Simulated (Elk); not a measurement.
**Magnetic state of NdSb from several starts**

Aim: find out whether NdSb carries moments, and which collinear order costs least.

Calculated with Elk 11.2.3 (patched build); PBEsol with U = 6.70 eV, J = 0.70 eV on Nd f; all-electron APW+lo, Dirac cores, scalar-relativistic bands.

**1. The starting structure**

It takes space group Fm-3m (No. 225, cubic). Conventional cell: a = 6.338 Å, b = 6.338 Å, c = 6.338 Å, α = 90.00°, β = 90.00°, γ = 90.00°. Nearest to Nd lie 6 Sb at 3.17 Å. Sb has 6 Nd at 3.17 Å nearest. Farther neighbours are not listed.

**2. Start 1: ferro +**

Parallel moments need no larger cell; this start tests for a ferromagnetic state only. A Hubbard U of customary size acts on the open shell; it was not fitted to this crystal.

Moments are seeded by fields in the spheres (the last three columns under atoms), set against the wanted direction and reduced each loop.

File elk.in:

```
tasks
  0

xctype
  22

reducebf
  0.6

epsengy
  1e-05

maxscl
  100

rgkmax
  7.0

nempty
  12

swidth
  0.003

lmaxi
  3

spinpol
  .true.

sppath
  './'

avec
  0.00000000000 5.98854208894 5.98854208894
  5.98854208894 0.00000000000 5.98854208894
  5.98854208894 5.98854208894 0.00000000000

atoms
  2
  'Nd.in'
  1
  0.0000000000 0.0000000000 0.0000000000   0.000000 0.000000 -0.300000
  'Sb.in'
  1
  0.5000000000 0.5000000000 0.5000000000   0.000000 0.000000 0.000000

ngridk
  8 8 8

dft+u
  1 1
  1 3 0.246220 0.025725
```

The run is started by

```console
$ OMP_NUM_THREADS=4 elk
```

Numbers of over 12 decimals in the logs are rounded to 6 here.

Log:

```text
Warning(gndstate): core states of species 2 leak from the muffin-tin :   0.8077894330E-03
Warning(gndstate): forces or DFT+U at lmaxo under 8 : 6
  [figures from our tests cut]: type lmaxo 8 and lmaxapw 10

--- INFO.OUT ---
┌─────────────────────────┐
│ Elk code version 11.2.3 │
└─────────────────────────┘

All units are atomic (Hartree, Bohr, etc.)

┌─────────────────────────────────────────────────┐
│ Ground-state run starting from atomic densities │
└─────────────────────────────────────────────────┘

Lattice vectors :
   0.000000000       5.988542089       5.988542089
   5.988542089       0.000000000       5.988542089
   5.988542089       5.988542089       0.000000000

Reciprocal lattice vectors :
 -0.5246005801      0.5246005801      0.5246005801
  0.5246005801     -0.5246005801      0.5246005801
  0.5246005801      0.5246005801     -0.5246005801

Unit cell volume      :    429.5298144
Brillouin zone volume :   0.5774924234

Muffin-tin inner radius fraction :   0.1000000000E-01

Nuclei treated as point charges

Species : 1 (Nd)
 parameters loaded from : Nd.in
 name : neodymium
 nuclear charge    :   -60.00000000
 electronic charge :    60.00000000
 atomic mass :    262933.4353
 muffin-tin radius :    2.800000000
 number of radial points in muffin-tin :   1393
 inner part over the whole radius :   0.9967951308E-02
 number on inner part of muffin-tin    :    997
 approximate nuclear radius :   0.9389784168E-04
 number of mesh points to nuclear radius :    508
 atomic positions (lattice), magnetic fields (Cartesian) :
  1 :   0.00000000  0.00000000  0.00000000    0.00000000  0.00000000 -0.30000000

Species : 2 (Sb)
 parameters loaded from : Sb.in
 name : antimony
 nuclear charge    :   -51.00000000
 electronic charge :    51.00000000
 atomic mass :    221954.9021
 muffin-tin radius :    2.600000000
 number of radial points in muffin-tin :   1193
 inner part over the whole radius :   0.9886087340E-02
 number on inner part of muffin-tin    :    850
 approximate nuclear radius :   0.8886795689E-04
 number of mesh points to nuclear radius :    429
 atomic positions (lattice), magnetic fields (Cartesian) :
  1 :   0.50000000  0.50000000  0.50000000    0.00000000  0.00000000  0.00000000

Total number of atoms per unit cell :    2
Total muffin-tin volume :    165.5744992
 ratio of muffin-tin to unit cell volume :   0.3854784782

Spin treatment :
 spin-polarised
 global magnetic field (Cartesian) :    0.000000000       0.000000000       0.000000000
 collinear magnetisation in z-direction

Number of Bravais lattice symmetries :   48
Number of crystal symmetries         :   48
Crystal has inversion symmetry
Real symmetric eigensolver will be used

k-point grid :      8     8     8
k-point offset :    0.000000000       0.000000000       0.000000000
k-point set is reduced with full crystal symmetry group
Total number of k-points :       29

Muffin-tin radius times maximum |G+k| :    7.000000000
 using average radius
Maximum |G+k| for APW functions       :    2.592592593
Maximum (1/2)|G+k|²                   :    3.360768176
Maximum |G| for potential and density :    12.00000000
Constant for pseudocharge density :    8
 order of it for each species :   15  15
 order of it for pair densities of each species (exact exchange by exxq0 0: 15) :   10   9
Radial integration step length :    1

G-vector grid sizes :     35    35    35
Number of G-vectors :    12507

Maximum angular momentum used for
 APW functions            :    8
 outer part of muffin-tin :    6
 inner part of muffin-tin :    3

Total nuclear charge    :   -111.0000000
Total core charge       :    82.00000000
Total valence charge    :    29.00000000
Total excess charge     :    0.000000000
Total electronic charge :    111.0000000

Effective Wigner radius, rₛ :   0.9739288753

Number of empty states         :     24
Total number of valence states :     78
Total number of core states    :     82

Third-order local-orbitals added for an l without core states : T
Total number of local-orbitals :     49

Exchange-correlation functional :     22     0     0
 PBEsol, Phys. Rev. Lett. 100, 136406 (2008)
 gradient requirement :    1
 generalised gradient approximation (GGA)

DFT+U calculation
 fully localised limit (FLL)
 see Phys. Rev. B 52, R5467 (1995)
 species : 1 (Nd), l = 3, U =   0.24622000, J =   0.02572500

Smearing type :    3
 Fermi-Dirac
Smearing width :   0.3000000000E-02
Effective electronic temperature (K) :    947.3250744

Mixing type :    3
 Broyden mixing, J. Phys. A: Math. Gen. 17, L317 (1984)

Kohn-Sham potential initialised from atomic data

┌──────────────────────────────┐
│ Self-consistent loop started │
└──────────────────────────────┘

┌─────────────────┐
│ Loop number : 1 │
└─────────────────┘

Energies :
 Fermi                       :     0.225139
 sum of occupied eigenvalues :     -9865.5205300197
 electron kinetic            :      17179.829713324
 core electron kinetic       :      16959.742518972
 Coulomb                     :     -32900.763839871
 Coulomb potential           :     -26634.258626627
 nuclear-nuclear             :     -1465.2938249821
 electron-nuclear            :     -36264.098219732
 Hartree                     :      4828.6282048439
 Madelung                    :     -19583.634526557
 xc potential                :     -411.03076306666
 xc effective B-field        :    -0.13461045342666E-01
 external B-field            :      0.000000
 exchange                    :     -377.74129158983
 correlation                 :     -6.864069
 DFT+U                       :     0.13288274587969E-01
 electron entropic           :    -0.48629426500802E-02
 total energy                :     -16105.531061370
 (external B-field energy excluded from total)

Density of states at Fermi energy :    160.8004554
 (states/Hartree/unit cell)

Estimated indirect band gap :   0.9766557865E-04
 from k-point 6 to k-point 9
Estimated direct band gap   :   0.3681930414E-02
 at k-point 16

Charges :
 core                        :    82.00000000
 valence                     :    29.00000000
 interstitial                :    5.342219487
 muffin-tins (core leakage)
  species : 1 (Nd)
   atom 1                    :    55.91379219     (  0.7304460176E-04)
  species : 2 (Sb)
   atom 1                    :    49.74398832     (  0.8313814883E-03)
 total in muffin-tins        :    105.6577805
 total calculated charge     :    110.9990656
 total charge                :    111.0000000
 error                       :   0.9344327413E-03

Moments :
 interstitial                :   0.2604003544
 muffin-tins
  species : 1 (Nd)
   atom 1                    :    1.097897048
  species : 2 (Sb)
   atom 1                    :  -0.2201674169E-01
 total in muffin-tins        :    1.075880307
 total moment                :    1.336280661

┌─────────────────┐
│ Loop number : 2 │
└─────────────────┘

Energies :
 Fermi                       :     0.244195
 sum of occupied eigenvalues :     -9866.3174167275
 electron kinetic            :      17170.703231278
 core electron kinetic       :      16959.273780340
 Coulomb                     :     -32892.307109190
 Coulomb potential           :     -26649.624550252
 nuclear-nuclear             :     -1465.2938249821
 electron-nuclear            :     -36231.750997572
 Hartree                     :      4804.7377133644
 Madelung                    :     -19567.494834064
 xc potential                :     -387.38226679608
 xc effective B-field        :    -0.23943816203000E-02
 external B-field            :      0.000000
 exchange                    :     -377.06594071601
 correlation                 :     -6.856392
 DFT+U                       :     0.30944909686242E-03
 electron entropic           :    -0.19407267019840E-02
 total energy                :     -16105.527841452
 (external B-field energy excluded from total)

Density of states at Fermi energy :    68.74114852
 (states/Hartree/unit cell)

Estimated indirect band gap :   0.1955169266E-02
 from k-point 8 to k-point 11
Estimated direct band gap   :   0.3865873246E-02
 at k-point 8

Charges :
 core                        :    82.00000000
 valence                     :    29.00000000
 interstitial                :    5.677209318
 muffin-tins (core leakage)
  species : 1 (Nd)
   atom 1                    :    55.49922985     (  0.7153193839E-04)
  species : 2 (Sb)
   atom 1                    :    49.82356084     (  0.8318717920E-03)
 total in muffin-tins        :    105.3227907
 total calculated charge     :    110.9989795
 total charge                :    111.0000000
 error                       :   0.1020509703E-02

Moments :
 interstitial                :   0.1471745198
 muffin-tins
  species : 1 (Nd)
   atom 1                    :   0.3871258002
  species : 2 (Sb)
   atom 1                    :  -0.2537072760E-01
 total in muffin-tins        :   0.3617550726
 total moment                :   0.5089295924

RMS change in Kohn-Sham potential (target) :    3.967514758     (  0.1000000000E-05)
Absolute change in total energy (target)   :   0.3219917935E-02 (  0.1000000000E-04)

[... loops 3 to 24 left out ...]

┌──────────────────┐
│ Loop number : 25 │
└──────────────────┘

Energies :
 Fermi                       :     0.230789
 sum of occupied eigenvalues :     -9867.3586674593
 electron kinetic            :      17218.533802156
 core electron kinetic       :      16963.307616872
 Coulomb                     :     -32938.811542056
 Coulomb potential           :     -26576.153746168
 nuclear-nuclear             :     -1465.2938249821
 electron-nuclear            :     -36398.763099953
 Hartree                     :      4925.2453828788
 Madelung                    :     -19650.734668972
 xc potential                :     -509.58253589757
 xc effective B-field        :    -0.156188
 external B-field            :      0.000000
 exchange                    :     -380.62508382478
 correlation                 :     -6.895740
 DFT+U                       :     0.352583
 electron entropic           :    -0.24034275014184E-03
 total energy                :     -16107.446220943
 (external B-field energy excluded from total)

Density of states at Fermi energy :    7.395538784
 (states/Hartree/unit cell)

Estimated indirect band gap :   0.5573267780E-02
 from k-point 6 to k-point 6
Estimated direct band gap   :   0.5573267780E-02
 at k-point 6

Charges :
 core                        :    82.00000000
 valence                     :    29.00000000
 interstitial                :    4.068086557
 muffin-tins (core leakage)
  species : 1 (Nd)
   atom 1                    :    57.73995520     (  0.5403175246E-04)
  species : 2 (Sb)
   atom 1                    :    49.19195825     (  0.8077894545E-03)
 total in muffin-tins        :    106.9319134
 total calculated charge     :    110.9991919
 total charge                :    111.0000000
 error                       :   0.8081365497E-03

Moments :
 interstitial                :  -0.3581635672E-01
 muffin-tins
  species : 1 (Nd)
   atom 1                    :   -3.027160462
  species : 2 (Sb)
   atom 1                    :   0.4147685656E-01
 total in muffin-tins        :   -2.985683605
 total moment                :   -3.021499962

RMS change in Kohn-Sham potential (target) :   0.2335390710E-07 (  0.1000000000E-05)
Absolute change in total energy (target)   :   0.5578584023E-05 (  0.1000000000E-04)

Convergence targets achieved

┌──────────────────┐
│ Loop number : 26 │
└──────────────────┘

Energies :
 Fermi                       :     0.230789
 sum of occupied eigenvalues :     -9867.3586707708
 electron kinetic            :      17218.533797572
 core electron kinetic       :      16963.307612716
 Coulomb                     :     -32938.811539670
 Coulomb potential           :     -26576.153744712
 nuclear-nuclear             :     -1465.2938249821
 electron-nuclear            :     -36398.763096724
 Hartree                     :      4925.2453820367
 Madelung                    :     -19650.734667314
 xc potential                :     -509.58253609618
 xc effective B-field        :    -0.156188
 external B-field            :      0.000000
 exchange                    :     -380.62508377738
 correlation                 :     -6.895740
 DFT+U                       :     0.352583
 electron entropic           :    -0.24034246154284E-03
 total energy                :     -16107.446223094
 (external B-field energy excluded from total)

Density of states at Fermi energy :    7.395525847
 (states/Hartree/unit cell)

Estimated indirect band gap :   0.5573286301E-02
 from k-point 6 to k-point 6
Estimated direct band gap   :   0.5573286301E-02
 at k-point 6

Charges :
 core                        :    82.00000000
 valence                     :    29.00000000
 interstitial                :    4.068086590
 muffin-tins (core leakage)
  species : 1 (Nd)
   atom 1                    :    57.73995516     (  0.5403175247E-04)
  species : 2 (Sb)
   atom 1                    :    49.19195825     (  0.8077894330E-03)
 total in muffin-tins        :    106.9319134
 total calculated charge     :    110.9991919
 total charge                :    111.0000000
 error                       :   0.8081365393E-03

Moments :
 interstitial                :  -0.3581608352E-01
 muffin-tins
  species : 1 (Nd)
   atom 1                    :   -3.027160167
  species : 2 (Sb)
   atom 1                    :   0.4147629988E-01
 total in muffin-tins        :   -2.985683867
 total moment                :   -3.021499950

┌──────────────────────────────┐
│ Self-consistent loop stopped │
└──────────────────────────────┘

Warning : core states of species 2 leak from the muffin-tin :   0.8077894330E-03

Warning : forces or DFT+U at lmaxo under 8 : 6

Wrote STATE.OUT
```

Run time: 72 s. Hardware: 4 threads of Arm Neoverse V2, shared host; peak memory 0.39 GiB; 4.1 min of CPU time.

This step gave:

```
density of states at the Fermi level : 0.2718 states/eV/cell
moment between the spheres           : -0.03582 μB
magnetization                        : -3.022 μB
final state                          : ferromagnetic
largest moment                       : 3.027 μB
```

The seeded moments ended reversed as a whole, which leaves the pattern as it was.

After 26 cycles the largest moment stands at 3.03 μB.

(Part 1 of 3 ends here.)

[Logs and program files are shortened in this print: banners, set-up blocks, solver, clock and traceback lines can be left out without a mark of their own.]

[Logs are printed without paths, hosts, clocks, repeated set-up lines and the standing remarks that a program may print on its own settings, such as how far it seeks lower states.]

[Hosts, paths, dates, database ids (printed as entryN), source tags and the programs' standing remarks are cut or masked in the printed files.]

[Where a cell is said to come from a database of computed structures, the database is the Materials Project.]
